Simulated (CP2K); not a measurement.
# Core excitations of piperazine

Wanted: line positions and strengths at the N K edge of piperazine.

Program: CP2K 2026.2. Level of theory: linear-response TDDFT with core-valence separation, all-electron GAPW. Results are calculated unless marked as measured.

### 1. The structure

Bond lengths: C1–C2 1.544 Å, C2–N3 1.474 Å, N3–C4 1.474 Å, C4–C5 1.544 Å, C1–N6 1.474 Å, C5–N6 1.474 Å, C1–H7 1.097 Å, C1–H8 1.096 Å, C2–H9 1.097 Å, C2–H10 1.096 Å, N3–H11 1.021 Å, C4–H12 1.096 Å, C4–H13 1.097 Å, C5–H14 1.097 Å. Angles: C1–C2–N3 113.0°, C1–C2–H9 109.8°, C1–C2–H10 109.3°, N3–C2–H9 109.1°, N3–C2–H10 108.7°, H9–C2–H10 106.7°, C2–C1–N6 113.0°, C2–C1–H7 109.8°, C2–C1–H8 109.3°, N6–C1–H7 109.1°, N6–C1–H8 108.7°, H7–C1–H8 106.7°, C2–N3–C4 109.4°, C2–N3–H11 107.7°.

### 2. Geometry

The start structure is a rough guess, built from the bonding pattern.

run.inp reads:

```
&GLOBAL
  PROJECT mol
  RUN_TYPE GEO_OPT
  PRINT_LEVEL LOW
  PREFERRED_DIAG_LIBRARY SCALAPACK
&END GLOBAL
&MOTION
  &GEO_OPT
    OPTIMIZER BFGS
    MAX_ITER 60
    MAX_FORCE 6.0E-4
    MAX_DR 6.0E-3
    RMS_DR 3.0E-3
  &END GEO_OPT
&END MOTION
&FORCE_EVAL
  &DFT
    BASIS_SET_FILE_NAME BASIS_MOLOPT_UZH
    POTENTIAL_FILE_NAME POTENTIAL_UZH
    CHARGE 0
    &MGRID
      CUTOFF 320
      REL_CUTOFF 40
    &END MGRID
    &SCF
      EPS_SCF 1.0E-6
      MAX_SCF 60
    &END SCF
    &XC
      &XC_FUNCTIONAL PBE
      &END XC_FUNCTIONAL
    &END XC
  &END DFT
  &SUBSYS
    &CELL
      ABC 12 12 12
      PERIODIC XYZ
    &END CELL
    &TOPOLOGY
      &CENTER_COORDINATES
      &END CENTER_COORDINATES
    &END TOPOLOGY
    &COORD
      C     1.426900    0.053000    0.061100
      C     0.640700   -1.275600    0.069500
      N    -0.658300   -1.179400   -0.619500
      C    -1.426900   -0.053000   -0.061100
      C    -0.640700    1.275600   -0.069500
      N     0.658300    1.179400    0.619500
      H     1.731700    0.298700   -0.963700
      H     2.347300   -0.067100    0.643100
      H     0.475900   -1.604200    1.103100
      H     1.239400   -2.053800   -0.416600
      H    -0.473500   -0.971900   -1.601900
      H    -2.347300    0.067100   -0.643100
      H    -1.731700   -0.298700    0.963700
      H    -0.475900    1.604200   -1.103100
      H    -1.239400    2.053800    0.416600
      H     0.473500    0.971900    1.601900
    &END COORD
    &KIND C
      BASIS_SET TZV2P-MOLOPT-PBE-GTH-q4
      POTENTIAL GTH-PBE-q4
    &END KIND
    &KIND N
      BASIS_SET TZV2P-MOLOPT-PBE-GTH-q5
      POTENTIAL GTH-PBE-q5
    &END KIND
    &KIND H
      BASIS_SET TZV2P-MOLOPT-PBE-GTH-q1
      POTENTIAL GTH-PBE-q1
    &END KIND
  &END SUBSYS
&END FORCE_EVAL
```

Started as:

```console
$ OMP_NUM_THREADS=2 cp2k.psmp -i run.inp -o run.out
```

Numbers of over 12 decimals in the logs are rounded to 6 here.

The program printed:

```text
 [... set-up and first SCF ...]
    13 DIIS/Diag.  0.86E-06    1.9     0.00000092       -48.5779359120 -1.92E-11
  *** SCF run converged in    13 steps ***
  Electronic density on regular grids:        -36.0000000000        0.0000000000
  Core density on regular grids:               35.9999999976       -0.0000000024
  Total charge density on r-space grids:       -0.0000000024
  Total charge density g-space grids:          -0.0000000024
  Overlap energy of the core charge distribution:               2.33811e-06
[...]
Total charge density on r-space grids:       -0.0000000023
  Total charge density g-space grids:          -0.0000000023
  Overlap energy of the core charge distribution:               1.98149e-06
  Self energy of the core charge distribution:               -117.084921
  Core Hamiltonian energy:                                     36.460452
  Hartree energy:                                              47.746529
  Exchange-correlation energy:                                -15.701668
  Total energy:                                               -48.579606
 ENERGY| Total FORCE_EVAL ( QS ) energy [hartree]            -48.579606
```

Wall time 4.7 min (2 threads of Arm Neoverse N1, shared host); peak memory 0.99 GiB.

The optimisation converged. Bond lengths (Å): C1–C2 1.537, C1–N6 1.473, C2–N3 1.472, N3–C4 1.473, C4–C5 1.537, C5–N6 1.472, C–H 1.101 to 1.104, N–H 1.024.

### 3. N K edge, PBEh(45%), aug-cc-pVDZ

One atom of each bonding pattern is excited: N3 (bonded to 2 C and H), counted 2 times.

run.inp reads:

```
&GLOBAL
  PROJECT mol
  RUN_TYPE ENERGY
  PRINT_LEVEL LOW
  PREFERRED_DIAG_LIBRARY SCALAPACK
&END GLOBAL
&FORCE_EVAL
  &DFT
    BASIS_SET_FILE_NAME EMSL_BASIS_SETS
    POTENTIAL_FILE_NAME POTENTIAL
    AUTO_BASIS RI_XAS MEDIUM
    CHARGE 0
    &MGRID
      CUTOFF 300
      REL_CUTOFF 50
      NGRIDS 5
    &END MGRID
    &QS
      METHOD GAPW
    &END QS
    &POISSON
      PERIODIC NONE
      PSOLVER WAVELET
    &END POISSON
    &SCF
      SCF_GUESS ATOMIC
      EPS_SCF 1.0E-07
      MAX_SCF 60
    &END SCF
    &XC
      &XC_FUNCTIONAL
        &HYB_GGA_XC_PBEH
          _BETA 0.45
        &END HYB_GGA_XC_PBEH
      &END XC_FUNCTIONAL
      &HF
        FRACTION 0.45
        &MEMORY
          MAX_MEMORY 6000
        &END MEMORY
      &END HF
    &END XC
    &XAS_TDP
      &DONOR_STATES
        DEFINE_EXCITED BY_INDEX
        ATOM_LIST 3
        STATE_TYPES 1s
        N_SEARCH 6
        LOCALIZE
      &END DONOR_STATES
      TAMM_DANCOFF T
      N_EXCITED 30
      GRID N 150 200
      &KERNEL
        RI_REGION 3
        &XC_FUNCTIONAL
          &HYB_GGA_XC_PBEH
            _BETA 0.45
          &END HYB_GGA_XC_PBEH
        &END XC_FUNCTIONAL
        &EXACT_EXCHANGE
          FRACTION 0.45
        &END EXACT_EXCHANGE
      &END KERNEL
    &END XAS_TDP
    &LOCALIZE
    &END LOCALIZE
  &END DFT
  &SUBSYS
    &CELL
      ABC 13 13 13
      PERIODIC NONE
    &END CELL
    &TOPOLOGY
      &CENTER_COORDINATES
      &END CENTER_COORDINATES
    &END TOPOLOGY
    &COORD
      C     1.436831    0.047451    0.060102
      C     0.658448   -1.278428    0.065160
      N    -0.663693   -1.190196   -0.576467
      C    -1.436831   -0.047451   -0.060102
      C    -0.658448    1.278428   -0.065160
      N     0.663693    1.190196    0.576467
      H     1.737300    0.289786   -0.974568
      H     2.362189   -0.042428    0.650075
      H     0.499593   -1.603173    1.108768
      H     1.236087   -2.072236   -0.433181
      H    -0.537373   -1.077454   -1.586478
      H    -2.362189    0.042428   -0.650075
      H    -1.737300   -0.289786    0.974568
      H    -0.499593    1.603173   -1.108768
      H    -1.236087    2.072236    0.433181
      H     0.537373    1.077454    1.586478
    &END COORD
    &KIND C
      BASIS_SET aug-cc-pVDZ
      POTENTIAL ALL
    &END KIND
    &KIND N
      BASIS_SET aug-cc-pVDZ
      POTENTIAL ALL
    &END KIND
    &KIND H
      BASIS_SET aug-cc-pVDZ
      POTENTIAL ALL
    &END KIND
  &END SUBSYS
&END FORCE_EVAL
```

The program printed:

```text
[banner, memory and clock lines left out]
 [... set-up lines ...]
 [... banner ...]
 TOTAL NUMBERS AND MAXIMUM NUMBERS
  Total number of            - Atomic kinds:                                   3
                             - Atoms:                                         16
                             - Shell sets:                                    98
                             - Shells:                                       104
                             - Primitive Cartesian functions:                172
                             - Cartesian basis functions:                    240
                             - Spherical basis functions:                    228
  Maximum angular momentum of the orbital basis functions:                     2
 SCF PARAMETERS         Density guess:                                    ATOMIC
                        max_scf:                                              60
                        max_scf_history:                                       0
                        max_diis:                                              4
                        eps_scf:                                        1.00E-07
                        eps_scf_history:                                0.00E+00
                        eps_diis:                                       1.00E-01
                        eps_eigval:                                     1.00E-05
                        level_shift [a.u.]:                             0.000000
                        Mixing method:                           DIRECT_P_MIXING
                        No outer SCF
 Extrapolation method: initial_guess
 Number of electrons:                                                         48
 Number of occupied orbitals:                                                 24
 Number of molecular orbitals:                                                24
 Number of orbital functions:                                                228
 Number of independent orbital functions:                                    228
 SCF WAVEFUNCTION OPTIMIZATION
  Step     Update method      Time    Convergence         Total energy    Change
     1 P_Mix/Diag. 0.40E+00   39.6     0.39646087      -269.5618753215 -2.70E+02
     2 P_Mix/Diag. 0.40E+00    6.8     0.26718393      -268.5427170448  1.02E+00
     3 P_Mix/Diag. 0.40E+00    6.8     0.17423337      -268.0979955482  4.45E-01
     4 P_Mix/Diag. 0.40E+00    6.8     0.11158777      -267.8949817401  2.03E-01
     5 P_Mix/Diag. 0.40E+00    6.8     0.07098598      -267.7969041631  9.81E-02
     6 DIIS/Diag.  0.36E-02    6.8     0.04947019      -267.7468629720  5.00E-02
     7 DIIS/Diag.  0.34E-03    6.9     0.00111204      -267.6848975625  6.20E-02
     8 DIIS/Diag.  0.12E-03    6.8     0.00058996      -267.6848990251 -1.46E-06
     9 DIIS/Diag.  0.17E-03    6.9     0.00035133      -267.6848990958 -7.07E-08
    10 DIIS/Diag.  0.60E-04    6.8     0.00012764      -267.6848991959 -1.00E-07
    11 DIIS/Diag.  0.94E-05    6.7     0.00000747      -267.6848992228 -2.70E-08
    12 DIIS/Diag.  0.28E-05    6.7     0.00000134      -267.6848992231 -3.15E-10
    13 DIIS/Diag.  0.69E-06    6.7     0.00000049      -267.6848992231 -1.73E-11
    14 DIIS/Diag.  0.33E-06    6.8     0.00000020      -267.6848992231 -1.25E-12
    15 DIIS/Diag.  0.19E-06    6.7     0.00000006      -267.6848992231  0.00E+00
  *** SCF run converged in    15 steps ***
  Electronic density on regular grids:        -36.7291926072       11.2708073928
  Core density on regular grids:               48.0000000000       -0.0000000000
  Hard and soft densities (Lebedev):         -246.4808189895     -235.2100113354
  Total Rho_soft + Rho1_hard - Rho1_soft      -48.0000002612
  Total charge density (r-space):              -0.0000002612
  Total Rho_soft + Rho0_soft (g-space):        -0.0000003386
  Overlap energy of the core charge distribution:               5.46398e-06
  Self energy of the core charge distribution:               -226.154880
  Core Hamiltonian energy:                                    -39.041036
  Hartree energy:                                              86.035198
  Exchange-correlation energy:                                 -9.555414
  Hartree-Fock Exchange energy:                               -16.886954
  GAPW| Exc from hard and soft atomic rho1:                   -12.578854
  GAPW| local Eh = 1 center integrals:                        -49.502965
  Total energy:                                              -267.684899
  !===========================================================================!
  !                              XAS TDP                                      !
  !    Starting TDDFPT driven X-rays absorption spectroscopy calculations     !
  !===========================================================================!
  # Create and initialize the XAS_TDP environment
 LOCALIZE| The spread relative to a set of orbitals is computed
 LOCALIZE| Orbitals to be localized: Those with index between          1 and        6
 LOCALIZE| Spread defined by the Berry phase operator
 LOCALIZE| Optimal unitary transformation generated by Jacobi algorithm
  XAS_TDP| Reference calculation: Restricted Closed-Shell Kohn-Sham
  XAS_TDP| Tamm-Dancoff Approximation (TDA): On
  XAS_TDP| Transition Dipole Representation: VELOCITY
  XAS_TDP| EPS_PGF_XAS: 1.0E-05 (= EPS_PGF_ORB)
  XAS_TDP| EPS_FILTER: 1.0E-10
  XAS_TDP| Radial Grid(s) Info: Kind,  na,  nr
                                   N, 150, 200
  XAS_TDP| RI Region's Radius:  3.00 Ang
  XAS_TDP| XC Kernel Functional(s) used for the kernel:
 [... set-up lines ...]
  XAS_TDP| Exact Exchange Kernel: Yes
  EXACT_EXCHANGE| Scale: 0.450
  EXACT_EXCHANGE| Potential : Coulomb
  EXACT_EXCHANGE| EPS_SCREENING: 1.0E-08
  XAS_TDP| Overlap matrix occupation:  1.00
  # Localizing core orbitals for better identification
    Spread Functional     sum_in -w_i ln(|z_in|^2)    sum_in w_i(1-|z_in|^2)
                          sum_in w_i(1-|z_in|^2)/n
    Initial Spread (Berry) :                47.3973039745       41.7100847929
                                             6.9516807988
    Localization by iterative Jacobi rotation
    Localization  for spin   1 converged in      4 iterations
    Spread Functional     sum_in -w_i ln(|z_in|^2)    sum_in w_i(1-|z_in|^2)
                          sum_in w_i(1-|z_in|^2)/n
    Total Spread (Berry) :                   0.5353452947        0.5348138777
                                             0.0891356463
  # Diagonalize localized MOs wrt the KS matrix in the subspace of each excited
    atom for better donor state identification.
  # Assign the relevant subset of the    6  lowest energy MOs to excited atoms
                    Associated    Associated        Distance to   MO spread (Ang^2)
  Spin  MO index    atom index     atom kind    MO center (Ang)   -w_i ln(|z_ij|^2)
     1         2             3             N          1.428E-04           1.985E-02
  # Integrating the xc kernel on the atomic grids ...
      Excited atom, natoms in RI_REGION:
                 3                   13
  # Computing the RI 3-center Coulomb integrals ...
  # Computing the RI 3-center Exchange integrals for batch    1(/   1) of 1 atoms of kind: N
  # Start of calculations for donor state of type 1s for atom   3 of kind N
    The following localized MO(s) have been associated with the donor state(s)
    based on the overlap with the components of a minimal STO basis:
                                             Spin   MO index     overlap(sum)
                                                1          2          0.99478
    The next best overlap for spin 1 is 0.00000 for MO with index    1
    Mulliken population analysis retricted to the associated MO(s) yields:
                                                  Spin  MO index     charge
                                                     1         2      0.995
    Calculations done:
    First singlet XAS excitation energy (eV):                397.762640
  !===========================================================================!
  !     End of TDDFPT driven X-rays absorption spectroscopy calculations      !
  !===========================================================================!
 ENERGY| Total FORCE_EVAL ( QS ) energy [hartree]           -267.684899
```

The job ended after 2.5 min (2 threads; peak memory 2.6 GiB).

228 basis functions. The leading line of an atom is its first one with 35 % of the strongest within 2.5 eV of its lowest line over the strength cut. The first lines with a strength over 0.0015, states within 0.01 eV together:

| atom | energy (eV) | states | strength, one atom |
| --- | --- | --- | --- |
| N3 (bonded to 2 C and H), 2 alike | 397.76 | 1 | 0.0146 |
|  | 399.29 | 1 | 0.0023 |
|  | 399.48 | 1 | 0.0030 |
|  | 399.92 | 2 | 0.0068 |
|  | 399.97 | 1 | 0.0033 |
|  | 400.08 | 1 | 0.0071 |
|  | 400.54 | 1 | 0.0019 |

On this uncorrected scale the thresholds (GW2X ionisation energy less its shift, from the run below) lie at N3 400.1 eV; lines above them are discretised continuum.

Broadened with Gaussians of full width 0.5 eV, alike atoms added (oscillator strength per eV; rows of zeros left out):

| E (eV) | sum |
| --- | --- |
| 397.25 | 0.003 |
| 397.50 | 0.025 |
| 397.75 | 0.054 |
| 398.00 | 0.029 |
| 398.25 | 0.004 |
| 398.50 | 0.001 |
| 398.75 | 0.002 |
| 399.00 | 0.008 |
| 399.25 | 0.018 |
| 399.50 | 0.022 |
| 399.75 | 0.039 |
| 400.00 | 0.062 |
| 400.25 | 0.043 |
| 400.50 | 0.060 |
| 400.75 | 0.111 |
| 401.00 | 0.131 |
| 401.25 | 0.094 |
| 401.50 | 0.059 |
| 401.75 | 0.041 |
| 402.00 | 0.037 |
| 402.25 | 0.053 |
| 402.50 | 0.060 |
| 402.75 | 0.037 |
| 403.00 | 0.011 |
| 403.25 | 0.007 |
| 403.50 | 0.007 |

### 4. GW2X correction, N K edge

Changed: GW2X switched on. The orbitals of the earlier run with this functional and basis are copied in, so most of the SCF is skipped.

Edit run.inp of step 3 so:

```diff
@@ -25,3 +25,3 @@
     &SCF
-      SCF_GUESS ATOMIC
+      SCF_GUESS RESTART
       EPS_SCF 1.0E-07
@@ -64,2 +64,4 @@
       &END KERNEL
+      &GW2X
+      &END GW2X
     &END XAS_TDP
```

The program printed:

```text
 [... SCF ...]
 Total energy:                                              -267.684899
 [...]
  # Start of calculations for donor state of type 1s for atom   3 of kind N
    The following localized MO(s) have been associated with the donor state(s)
    based on the overlap with the components of a minimal STO basis:
                                             Spin   MO index     overlap(sum)
                                                1          2          0.99478
    The next best overlap for spin 1 is 0.00000 for MO with index    1
    Mulliken population analysis retricted to the associated MO(s) yields:
                                                  Spin  MO index     charge
                                                     1         2      0.995
    - GW2X correction for donor MO with spin  1 and MO index    2:
                             iteration                convergence (eV)
                                     1                       14.659473
                                     2                        2.967286
                                     3                        0.048393
                                     4                        0.000011
      Final GW2X shift for this donor MO (eV):   5.092673
    Calculations done:
    First singlet XAS excitation energy (eV):                402.855319
    Ionization potentials for XPS (GW2X):                    405.147065
  !===========================================================================!
  !     End of TDDFPT driven X-rays absorption spectroscopy calculations      !
  !===========================================================================!
 ENERGY| Total FORCE_EVAL ( QS ) energy [hartree]           -266.190243
```

Wall time 58 s (2 threads); peak memory 2.8 GiB; 1.8 min of CPU time.

The closing ENERGY line (-266.190 Ha) differs from the SCF total energy (-267.685 Ha); it is printed after the GW2X step and isn't used here.

Against PBEh(45%) in aug-cc-pVDZ, the leading line moves by +5.10 eV, to 402.86 eV.

| atom | GW2X shift (eV) | core ionisation energy (eV) | leading line (eV) | term value (eV) |
| --- | --- | --- | --- | --- |
| N3 | 5.09 | 405.15 | 402.86 | 2.29 |

(Continued in part 2 of 2.)

[Banner, clock and machine lines of the logs are left out without a mark of their own.]

[Logs are printed without paths, hosts, clocks, repeated set-up lines and the standing remarks that a program may print on its own settings, such as how far it seeks lower states.]

[Hosts, paths, dates, database ids (printed as entryN), source tags and the programs' standing remarks are cut or masked in the printed files.]
